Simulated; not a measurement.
# The 2H-VS2 monolayer between two gates, part 2 of 4

Wanted: Fermi level and gate voltage of the 2H-VS2 monolayer as it is charged.

Plane-wave DFT, PBE-D3(BJ), built-in PAW.

So far. Step 2 (Relaxation): The lattice constant a goes from 3.170 to 3.142 Å.

### 3. Gated layer, added electrons 0

The slab is cut off from its images along the normal. A charged sheet stands for each gate, the layer takes the opposite charge, and a barrier ahead of the sheet keeps electrons from leaking to it. The uncharged case sets the zero; a dense mesh is needed because few carriers fill a small part of the zone.

The cell differs from the one that the last finished run ended in (c 37.448 → 36.185 Å).

Contents of input.yaml:

```yaml
crystal:
  lattice:
    - [3.1421592356, 0.0, 0.0]
    - [-1.5710796178, 2.7211897207, 0.0]
    - [0.0, 0.0, 36.1848471471]
  atoms:
    - { symbol: S, position: [0.3333333333, 0.6666666667, 0.4587555651], spin: -0.02 }
    - { symbol: V, position: [0.0, 0.0, 0.5], spin: 0.74 }
    - { symbol: S, position: [0.3333333333, 0.6666666667, 0.5412444349], spin: -0.02 }
  periodic: [true, true, false]
  symmetry: { detect: true }
magnetization:
  spin_polarized: true
kpoints:
  mp_grid: { grid: [54, 54, 1] }
  band_path:
    path: [[0, 0, 0], [0.5, 0, 0], [0.33333333, 0.33333333, 0], [0, 0, 0]]
    npoints: 16
hamiltonian:
  xc: pbe
  dispersion: d3bj
scf:
  occupations: { method: fermi_dirac, width: 0.02585 }
  convergence: { dr2_threshold: 1.0e-10 }
output:
  forces: true
  eigenvalues: true
  dos: { projected: true, e_range: [-3, 3], de: 0.01 }
  write_potential: true
  write_density: true
  volumetric_format: npy
  elf: true
external_charges:
  - { charge: 0, barrier: 10, axis: 3, height: 22.585, sigma: 0.25 }
  - { charge: 0, barrier: 10, axis: 3, height: 13.6, sigma: 0.25 }
```

On the command line:

```console
$ dft run input.yaml --threads 4 --pin off --max-ram 12288MiB --backend cpu --events-out ev --progress --plain --runs-dir out
```

Numbers of over 12 decimals in the logs are rounded to 6 here.

What it wrote:

```text
[...]
Crystal: 3 atoms, lattice volume = 309.395 Å³
Basis set: ecut = 420 eV, 5989 PW (Γ), exchange–correlation on 48×48×486 points (8 copies of the dense FFT grid, shifted against one another)
Bands: 17, of which v1, the nominal top of the filled ones, is band 13 counted from 1 (12 counted from 0)
Symmetry: 6 space group operations
k-points: 271 of 2916 (time reversal used)
[...]
Starting moments: Σ|m| = 0.78 μB on 3 of 3 sites
[...]
SCF iter   1: F=—  HF=-4719.278208 eV  |F-HF|=—  |Δ(HF+E_count)|=         —  Δρ=1.64e-2 (↑1.64e-2 ↓8.96e-3)  dr2=2.06e0  dr2_m=1.54e-1  M=0.256 μB ∫|m|=0.297 μB  β_m=0.30  ethr=3.10e-3  ⟨swp⟩=18.1  Hψ=111547  notcnv=0
[...]
SCF iter  14: F=-4720.059650 eV  HF=-4720.059650 eV  |F-HF|=2.27e-10  |Δ(HF+E_count)|=  7.69e-10  Δρ=4.07e-8 (↑4.07e-8 ↓1.75e-8)  dr2=7.82e-12  dr2_m=1.18e-12  M=0.969 μB ∫|m|=1.139 μB  ethr=1.00e-12  ⟨swp⟩=10.3  Hψ=77516  notcnv=0
SCF 1 converged in 14 iterations: F = -4720.059650 eV  dr2 = 7.82e-12
[...]
NSCF: frozen V_eff on 49 k-points
SCF converged after 14 iterations
Magnetization: 0.9687 μB (12.9844 up, 12.0156 down)
Absolute magnetization: 1.1384 μB (∫|ρ↑−ρ↓|, with the PAW one-centre terms)
[...]
Per-site moments (μB) at R_I (Å): [(-0.023700, 0.969014), (0.785588, 0.969014), (-0.023700, 0.969014)]
Free energy (F): -4720.059650 eV
[...]
Internal energy: -4720.057726 eV  (E = F + TS)
E sigma→0 (E₀):  -4720.058688 eV
Entropy (-TS):   -0.001924 eV (-0.641 meV/atom)
Fermi energy:    -5.856248 eV
[...]
--- Forces (eV/Å), atoms and charges each counted from 1 ---
  atom   1  S      0.00000000    -0.00000000    -0.01232081
  atom   2  V     -0.00000000     0.00000000     0.00000101
  atom   3  S      0.00000000    -0.00000000     0.01232957
  external charge   1     0.00000000     0.00000000     0.01911458
  external charge   2     0.00000000     0.00000000    -0.01912369
  max |Σ_I F_I| component, the external charges' with the atoms': 6.53e-7 eV/Å
--- Band table (eV; the first three rows and the last of 542) ---
  k-point 0 ↑: bands = [... 9 lower, -7.4408, -6.9137, -6.9137, -5.8424, -3.2382, -3.2382, -3.0975, -3.0975]
  k-point 1 ↑: bands = [... 9 lower, -7.4562, -6.9209, -6.9048, -5.8443, -3.2508, -3.2326, -3.1150, -3.1049]
  k-point 2 ↑: bands = [... 9 lower, -7.4992, -6.9422, -6.8817, -5.8502, -3.2870, -3.2159, -3.1657, -3.1269]
  k-point 270 ↓: bands = [... 9 lower, -9.1091, -8.9245, -7.3007, -5.0593, -3.8546, -3.1148, -2.8205, -1.8347]
```

Elapsed: 2.3 min, on 4 threads of Arm Neoverse V1, shared host; peak memory 2.5 GiB.

This step gave:

```
energy at zero smearing                                                             : -4720.0587 eV
total moment                                                                        : 0.9687 μB
site moments                                                                        : -0.02370, 0.7856, -0.02370 μB
potential beyond the upper barrier and gate, less the barrier, from the Fermi level : 5.856 eV
```

Running mean over a fixed 2.5 Å (it still follows the layers) of the planar mean; beyond a gate it holds the 10 eV model barrier. The electron's electrostatic potential energy less the Fermi level by z:

```csv
z (Å),electron's electrostatic potential energy less the Fermi level (eV)
4,15.9
5,15.9
6,15.9
7,15.9
8,15.9
9,15.9
10,15.9
11,15.9
12,15.8
13,13.2
14,9.19
15,4.01
16,-1.35
17,-6.59
18,-7.74
19,-7.34
20,-2.22
21,2.95
22,8.39
23,12.5
24,15.7
25,15.9
26,15.9
27,15.9
28,15.9
29,15.9
30,15.9
31,15.9
32,15.9
```

The density of states has structure finer than the step of the table below, so its rows give means over 0.1 eV, whole bins alone (the curve runs from -3 to 2 eV). Peaks (eV: height): total -2.53: 3.47, -1.46: 6.29, -1.34: 10.5, -0.79: 4.38, -0.61: 2.65, 0.27: 3.16, 1.55: 6.86; up -2.53: 2.23, -1.81: 1.96, -1.46: 4.20, -0.61: 2.65, 1.25: 2.30, 1.55: 6.86; down -2.34: 1.93, -1.34: 8.72, -0.79: 3.61, 0.27: 3.16.

The density of states by energy, zero at the Fermi level; means over each step; values in states/eV a cell:

```csv
energy (eV),total,up,down
-2.9,2.46,1.37,1.09
-2.8,2.51,1.32,1.18
-2.7,2.53,1.36,1.17
-2.6,2.70,1.50,1.21
-2.5,2.92,1.65,1.27
-2.4,2.68,1.20,1.48
-2.3,2.53,1.05,1.48
-2.2,2.10,0.969,1.13
-2.1,2.17,1.16,1.01
-2.0,2.17,1.23,0.938
-1.9,2.24,1.34,0.897
-1.8,2.49,1.61,0.876
-1.7,2.04,1.14,0.901
-1.6,2.60,1.33,1.27
-1.5,4.10,2.48,1.61
-1.4,5.15,2.47,2.68
-1.3,5.68,1.77,3.92
-1.2,3.72,1.42,2.29
-1.1,3.01,1.26,1.75
-1.0,2.77,1.22,1.55
-0.9,2.55,1.39,1.16
-0.8,2.24,0.813,1.43
-0.7,1.25,1.25,0
-0.6,2.15,2.15,0
-0.5,1.59,1.59,0
-0.4,1.27,1.27,0
-0.3,1.02,1.02,0
-0.2,0.843,0.843,0
-0.1,0.751,0.751,0
0.0,0.807,0.401,0.406
0.1,1.19,0,1.19
0.2,1.51,0,1.51
0.3,2.04,0,2.04
0.4,1.26,0,1.26
0.5,0.992,0,0.992
0.6,0.820,0,0.820
0.7,0.705,0,0.705
0.8,0.481,0.00329,0.477
0.9,0.685,0.254,0.431
1.0,0.492,0.380,0.112
1.1,0.538,0.538,0
1.2,1.18,1.18,0
1.3,1.56,1.56,0
1.4,1.35,1.35,0
1.5,2.95,2.95,0
1.6,3.32,3.32,0
1.7,1.74,1.74,0
1.8,1.26,1.26,0
1.9,0.997,0.997,0
```

Projected DOS per atom over height of the atomic layer and energy from the Fermi level. Layers: S V S from below.

Values in states/eV, 22 rows by 3 columns, each cell a mean:
```
0.20 0.65 0.20
0.37 1.78 0.37
0.25 1.67 0.25
0.07 1.05 0.07
0.04 0.49 0.04
0.04 0.51 0.04
0.07 0.81 0.07
0.12 1.42 0.12
0.09 0.80 0.09
0.08 0.65 0.08
0.13 0.98 0.13
0.19 1.36 0.19
0.83 0.58 0.83
1.24 0.46 1.24
1.91 1.14 1.91
1.28 1.23 1.28
0.70 0.83 0.70
0.65 0.86 0.65
0.67 0.85 0.67
0.83 1.07 0.83
0.84 0.88 0.84
0.90 0.61 0.90
```
Columns: height of the atomic layer (Å) from 16.6 to 19.6; rows upwards: energy from the Fermi level (eV) from -2.98 to 1.97.

Projected DOS per atom, spin up over height of the atomic layer and energy from the Fermi level. Layers: S V S from below.

Values in states/eV, 22 rows by 3 columns, each cell a mean:
```
0.20 0.65 0.20
0.37 1.78 0.37
0.25 1.67 0.25
0.07 1.05 0.07
0.02 0.31 0.02
0.00 0.01 0.00
0.00 0.00 0.00
0.00 0.00 0.00
0.02 0.12 0.02
0.08 0.65 0.08
0.13 0.98 0.13
0.19 1.36 0.19
0.36 0.38 0.36
0.52 0.21 0.52
0.69 0.41 0.69
0.78 0.65 0.78
0.39 0.57 0.39
0.34 0.55 0.34
0.29 0.42 0.29
0.39 0.58 0.39
0.43 0.54 0.43
0.45 0.38 0.45
```
Columns: height of the atomic layer (Å) from 16.6 to 19.6; rows upwards: energy from the Fermi level (eV) from -2.98 to 1.97.

Projected DOS per atom, spin down over height of the atomic layer and energy from the Fermi level. Layers: S V S from below.

Ten even steps from '_' (0.00 states/eV) to '@' (1.42 states/eV), each cell a mean:
```
______
______
______
______
__..__
__--__
__++__
__@@__
__==__
______
______
______
--..--
++..++
%%++%%
--==--
::..::
::::::
::::::
------
::::::
--..--
```
Columns: height of the atomic layer (Å) from 16.6 to 19.6; rows upwards: energy from the Fermi level (eV) from -2.98 to 1.97.

Deep bands are left out, so band numbers here count from the lowest band kept and differ from the log's. The electronic bands at the labelled points (eV, zero at the Fermi level; # counts the bands kept):

```csv
point,up #5,up #6,up #7,up #8,down #4,down #5,down #6,down #7
Γ,-1.06,-1.06,0.01,2.62,-1.57,-0.80,-0.80,0.97
halfway,-1.60,-1.19,-0.55,1.64,-1.70,-1.26,-1.15,0.35
M,-1.47,-1.00,-0.75,1.23,-2.34,-1.35,-0.93,0.05
halfway,-2.50,-1.50,-0.31,1.15,-2.75,-2.37,-1.36,0.49
K,-3.12,-1.61,-0.04,0.86,-3.25,-3.07,-1.44,0.80
halfway,-1.89,-0.95,-0.59,1.50,-2.39,-1.64,-0.89,0.31
Γ,-1.06,-1.06,0.01,2.62,-1.57,-0.80,-0.80,0.97
```

Site moment by atom:

```csv
atom,site moment (μB)
S1,-0.024
V2,0.786
S3,-0.024
```

Spin density in the ca plane at fractional y = 0.667, with atoms of S within 0.2 Å of it.

Ten even steps from '0' (-1.86 × 1e-2 e/Å³) to '9' (9.14 × 1e-2 e/Å³), each cell a mean:
```
11111111111111111111122597321111111111111111
11111111111111111111122597321111111111111111
11111111111111111111112465211111111111111111
11111111111111111121001232100112111111111111
11111111111111111232100111000232211111111111
11111111111111111233100111001232211111111111
11111111111111111121000222100122111111111111
11111111111111111111112354211111111111111111
```
Columns run along c (16.0 Å, from fractional 0.26 to 0.70 of the cell), rows up along a (3.1 Å). Atoms in or near the plane, at fractional coordinates: S at (0.46, 0.33), S at (0.54, 0.33).

ELF of down spins in the ca plane at fractional y = 0.667, with atoms of S within 0.2 Å of it. It is the smooth field of the valence electrons, not physical close to the nuclei.

Ten even steps from '0' (0.00) to '9' (0.93), each cell a mean:
```
00000000000000000012332111133321000000000000
00000000000000000012231111123210000000000000
00000000000000012467886201478775310000000000
00000000000000136899888523788899852000000000
00000000000000258997237634762499974100000000
00000000000001368997137634761399974100000000
00000000000000147999788623787899853100000000
00000000000000013578886311588876420000000000
```
Columns run along c (16.0 Å, from fractional 0.26 to 0.70 of the cell), rows up along a (3.1 Å). Atoms in or near the plane, at fractional coordinates: S at (0.46, 0.33), S at (0.54, 0.33).

ELF in the ca plane at fractional y = 0.667, with atoms of S within 0.2 Å of it. It is the smooth field of the valence electrons, not physical close to the nuclei.

Values, 5 rows by 16 columns, each cell a mean:
```
0.00 0.00 0.00 0.00 0.00 0.01 0.10 0.27 0.15 0.15 0.27 0.10 0.01 0.00 0.00 0.00
0.00 0.00 0.00 0.00 0.00 0.09 0.45 0.64 0.30 0.30 0.64 0.45 0.09 0.00 0.00 0.00
0.00 0.00 0.00 0.00 0.02 0.40 0.88 0.59 0.55 0.55 0.59 0.88 0.40 0.02 0.00 0.00
0.00 0.00 0.00 0.00 0.03 0.46 0.91 0.40 0.55 0.55 0.40 0.91 0.46 0.03 0.00 0.00
0.00 0.00 0.00 0.00 0.01 0.19 0.68 0.78 0.43 0.43 0.78 0.68 0.19 0.01 0.00 0.00
```
Columns run along c (16.0 Å, from fractional 0.26 to 0.70 of the cell), rows up along a (3.1 Å). Atoms in or near the plane, at fractional coordinates: S at (0.46, 0.33), S at (0.54, 0.33).

There is no gap.

### 4. Gated layer, added electrons -1×10¹³ per cm²

Changes to input.yaml since step 3:

```diff
@@ -13,2 +13,3 @@
   spin_polarized: true
+total_charge: 0.00855
 kpoints:
@@ -27,3 +28,2 @@
   eigenvalues: true
-  dos: { projected: true, e_range: [-3, 3], de: 0.01 }
   write_potential: true
@@ -31,5 +31,6 @@
   volumetric_format: npy
-  elf: true
 external_charges:
   - { charge: 0, barrier: 10, axis: 3, height: 22.585, sigma: 0.25 }
+  - { charge: -0.004275, axis: 3, height: 24.085, sigma: 0.42 }
   - { charge: 0, barrier: 10, axis: 3, height: 13.6, sigma: 0.25 }
+  - { charge: -0.004275, axis: 3, height: 12.1, sigma: 0.42 }
```

What it wrote:

```text
[...]
Crystal: 3 atoms, lattice volume = 309.395 Å³
Basis set: ecut = 420 eV, 5989 PW (Γ), exchange–correlation on 48×48×486 points (8 copies of the dense FFT grid, shifted against one another)
Bands: 17, of which v1, the nominal top of the filled ones, is band 12 counted from 1 (11 counted from 0)
Symmetry: 6 space group operations
k-points: 271 of 2916 (time reversal used)
[...]
Starting moments: Σ|m| = 0.78 μB on 3 of 3 sites
[...]
SCF iter   1: F=—  HF=-4719.239643 eV  |F-HF|=—  |Δ(HF+E_count)|=         —  Δρ=1.64e-2 (↑1.64e-2 ↓8.97e-3)  dr2=2.05e0  dr2_m=1.52e-1  M=0.260 μB ∫|m|=0.300 μB  β_m=0.30  ethr=3.10e-3  ⟨swp⟩=18.2  Hψ=113274  notcnv=0
[...]
SCF iter  14: F=-4720.008292 eV  HF=-4720.008292 eV  |F-HF|=2.55e-10  |Δ(HF+E_count)|=   1.17e-9  Δρ=6.95e-8 (↑6.95e-8 ↓3.25e-8)  dr2=1.99e-11  dr2_m=3.35e-12  M=0.967 μB ∫|m|=1.137 μB  ethr=1.00e-12  ⟨swp⟩=10.1  Hψ=79875  notcnv=0
SCF 1 converged in 14 iterations: F = -4720.008292 eV  dr2 = 1.99e-11
[...]
SCF converged after 14 iterations
Magnetization: 0.9673 μB (12.9794 up, 12.0121 down)
Absolute magnetization: 1.1371 μB (∫|ρ↑−ρ↓|, with the PAW one-centre terms)
[...]
Per-site moments (μB) at R_I (Å): [(-0.023814, 0.969014), (0.784629, 0.969014), (-0.023814, 0.969014)]
Free energy (F): -4720.008292 eV
[...]
Internal energy: -4720.006423 eV  (E = F + TS)
E sigma→0 (E₀):  -4720.007358 eV
Entropy (-TS):   -0.001869 eV (-0.623 meV/atom)
Fermi energy:    -6.178840 eV
[...]
--- Forces (eV/Å), atoms and charges each counted from 1 ---
  atom   1  S      0.00000000    -0.00000000    -0.01073950
  atom   2  V      0.00000000     0.00000000     0.00000064
  atom   3  S     -0.00000000    -0.00000000     0.01074832
  external charge   1     0.00000000     0.00000000     0.01845411
  external charge   2     0.00000000     0.00000000    -0.00019355
  external charge   3     0.00000000     0.00000000    -0.01846300
  external charge   4     0.00000000     0.00000000     0.00019355
  max |Σ_I F_I| component, the external charges' with the atoms': 5.64e-7 eV/Å
--- Band table (eV; the first three rows and the last of 542) ---
  k-point 0 ↑: bands = [... 8 lower, -8.3071, -7.7396, -7.2295, -7.2295, -6.1516, -3.5519, -3.5519, -3.4104, ... 1 higher]
  k-point 1 ↑: bands = [... 8 lower, -8.3037, -7.7556, -7.2367, -7.2200, -6.1536, -3.5644, -3.5462, -3.4279, ... 1 higher]
  k-point 2 ↑: bands = [... 8 lower, -8.2933, -7.8001, -7.2580, -7.1955, -6.1596, -3.6006, -3.5296, -3.4785, ... 1 higher]
  k-point 270 ↓: bands = [... 8 lower, -10.3825, -9.4168, -9.2350, -7.6083, -5.3744, -4.1745, -3.4268, -3.1347, ... 1 higher]
```

The job ended after 2.3 min (4 threads; peak memory 2.5 GiB).

This step gave:

```yaml
energy_at_zero_smearing: -4720.0074 eV
total_moment: 0.9673 μB
site_moments: -0.02381, 0.7846, -0.02381 μB
potential_beyond_the_upper_barrier_and_gate_less_the_barrier_from_the_fermi_level: 6.179 eV
```

Deep bands are left out, so band numbers here count from the lowest band kept and differ from the log's. The electronic bands at the labelled points (eV, zero at the Fermi level; # counts the bands kept):

```csv
point,up #5,up #6,up #7,up #8,down #4,down #5,down #6,down #7
Γ,-1.05,-1.05,0.03,2.63,-1.54,-0.79,-0.79,0.98
halfway,-1.59,-1.17,-0.54,1.65,-1.69,-1.25,-1.13,0.36
M,-1.46,-0.99,-0.74,1.24,-2.34,-1.33,-0.92,0.06
halfway,-2.49,-1.48,-0.31,1.15,-2.74,-2.36,-1.34,0.50
K,-3.10,-1.59,-0.04,0.87,-3.24,-3.06,-1.43,0.80
halfway,-1.88,-0.93,-0.58,1.51,-2.38,-1.63,-0.88,0.31
Γ,-1.05,-1.05,0.03,2.63,-1.54,-0.79,-0.79,0.98
```

Against the uncharged case this takes -0.32 V.

### 5. Gated layer, added electrons -2×10¹³ per cm²

Changes to input.yaml since step 4:

```diff
@@ -13,3 +13,3 @@
   spin_polarized: true
-total_charge: 0.00855
+total_charge: 0.0171
 kpoints:
@@ -33,4 +33,4 @@
   - { charge: 0, barrier: 10, axis: 3, height: 22.585, sigma: 0.25 }
-  - { charge: -0.004275, axis: 3, height: 24.085, sigma: 0.42 }
+  - { charge: -0.00855, axis: 3, height: 24.085, sigma: 0.42 }
   - { charge: 0, barrier: 10, axis: 3, height: 13.6, sigma: 0.25 }
-  - { charge: -0.004275, axis: 3, height: 12.1, sigma: 0.42 }
+  - { charge: -0.00855, axis: 3, height: 12.1, sigma: 0.42 }
```

What it wrote:

```text
[...]
Crystal: 3 atoms, lattice volume = 309.395 Å³
Basis set: ecut = 420 eV, 5989 PW (Γ), exchange–correlation on 48×48×486 points (8 copies of the dense FFT grid, shifted against one another)
Bands: 17, of which v1, the nominal top of the filled ones, is band 12 counted from 1 (11 counted from 0)
Symmetry: 6 space group operations
k-points: 271 of 2916 (time reversal used)
[...]
k-point 0 ↑: bands = [... 8 lower, -8.6224, -8.0388, -7.5455, -7.5455, -6.4605, -3.8657, -3.8657, -3.7234, ... 1 higher]
  k-point 1 ↑: bands = [... 8 lower, -8.6190, -8.0554, -7.5527, -7.5354, -6.4625, -3.8783, -3.8601, -3.7408, ... 1 higher]
  k-point 2 ↑: bands = [... 8 lower, -8.6086, -8.1014, -7.5740, -7.5093, -6.4686, -3.9144, -3.8435, -3.7912, ... 1 higher]
  k-point 270 ↓: bands = [... 8 lower, -10.6944, -9.7249, -9.5459, -7.9164, -5.6904, -4.4963, -3.7397, -3.4498, ... 1 higher]
[key lines of the parts left out:]
SCF converged after 15 iterations
Magnetization: 0.9640 μB (12.9734 up, 12.0095 down)
Free energy (F): -4719.954358 eV
Fermi energy:    -6.501860 eV
```

Elapsed: 2.3 min, on 4 threads; peak memory 2.5 GiB.

Against the uncharged case this takes -0.65 V.

### 6. Gated layer, added electrons -4×10¹³ per cm²

Changes to input.yaml since step 5:

```diff
@@ -13,3 +13,3 @@
   spin_polarized: true
-total_charge: 0.0171
+total_charge: 0.034202
 kpoints:
@@ -33,4 +33,4 @@
   - { charge: 0, barrier: 10, axis: 3, height: 22.585, sigma: 0.25 }
-  - { charge: -0.00855, axis: 3, height: 24.085, sigma: 0.42 }
+  - { charge: -0.017101, axis: 3, height: 24.085, sigma: 0.42 }
   - { charge: 0, barrier: 10, axis: 3, height: 13.6, sigma: 0.25 }
-  - { charge: -0.00855, axis: 3, height: 12.1, sigma: 0.42 }
+  - { charge: -0.017101, axis: 3, height: 12.1, sigma: 0.42 }
```

What it wrote:

```text
[...]
Crystal: 3 atoms, lattice volume = 309.395 Å³
Basis set: ecut = 420 eV, 5989 PW (Γ), exchange–correlation on 48×48×486 points (8 copies of the dense FFT grid, shifted against one another)
Bands: 17, of which v1, the nominal top of the filled ones, is band 12 counted from 1 (11 counted from 0)
Symmetry: 6 space group operations
k-points: 271 of 2916 (time reversal used)
[...]
k-point 0 ↑: bands = [... 8 lower, -9.2537, -8.6388, -8.1788, -8.1788, -7.0784, -4.4950, -4.4950, -4.3505, ... 1 higher]
  k-point 1 ↑: bands = [... 8 lower, -9.2502, -8.6568, -8.1860, -8.1672, -7.0805, -4.5075, -4.4893, -4.3678, ... 1 higher]
  k-point 2 ↑: bands = [... 8 lower, -9.2399, -8.7059, -8.2072, -8.1379, -7.0868, -4.5435, -4.4727, -4.4179, ... 1 higher]
  k-point 270 ↓: bands = [... 8 lower, -11.3199, -10.3430, -10.1693, -8.5347, -6.3257, -5.1440, -4.3677, -4.0833, ... 1 higher]
[key lines of the parts left out:]
SCF converged after 14 iterations
Magnetization: 0.9538 μB (12.9598 up, 12.0060 down)
Free energy (F): -4719.838728 eV
Fermi energy:    -7.149621 eV
```

It took 2.3 min on 4 threads; peak memory 2.5 GiB; 9.1 min of CPU time.

Deep bands are left out, so band numbers here count from the lowest band kept and differ from the log's. The electronic bands at the labelled points (eV, zero at the Fermi level; # counts the bands kept):

```csv
point,up #5,up #6,up #7,up #8,down #4,down #5,down #6,down #7
Γ,-1.03,-1.03,0.07,2.65,-1.47,-0.77,-0.77,1.01
halfway,-1.56,-1.11,-0.51,1.69,-1.67,-1.23,-1.07,0.37
M,-1.41,-0.96,-0.70,1.26,-2.31,-1.29,-0.89,0.09
halfway,-2.46,-1.43,-0.28,1.18,-2.71,-2.33,-1.30,0.52
K,-3.07,-1.55,-0.01,0.89,-3.19,-3.02,-1.39,0.82
halfway,-1.85,-0.88,-0.55,1.55,-2.35,-1.60,-0.83,0.33
Γ,-1.03,-1.03,0.07,2.65,-1.47,-0.77,-0.77,1.01
```

Against the uncharged case this takes -1.29 V.

[end of part 2 of 4]

[Logs are printed without paths, hosts, clocks, repeated set-up lines and the standing remarks that a program may print on its own settings, such as how far it seeks lower states.]

[Hosts, paths, dates, database ids (printed as entryN), source tags and the programs' standing remarks are cut or masked in the printed files.]

[Maps of the electrostatic potential energy from the program leave out the sawtooth potential of an applied field or a dipole correction, so their vacuum need not be flat; planar profiles and work functions include it.]

[The density of states shown here was stored with 400 of the rows of the run's finer table, so its peaks can read low, often by over a quarter, or be missed, and its means over a window can be off by a tenth or more.]
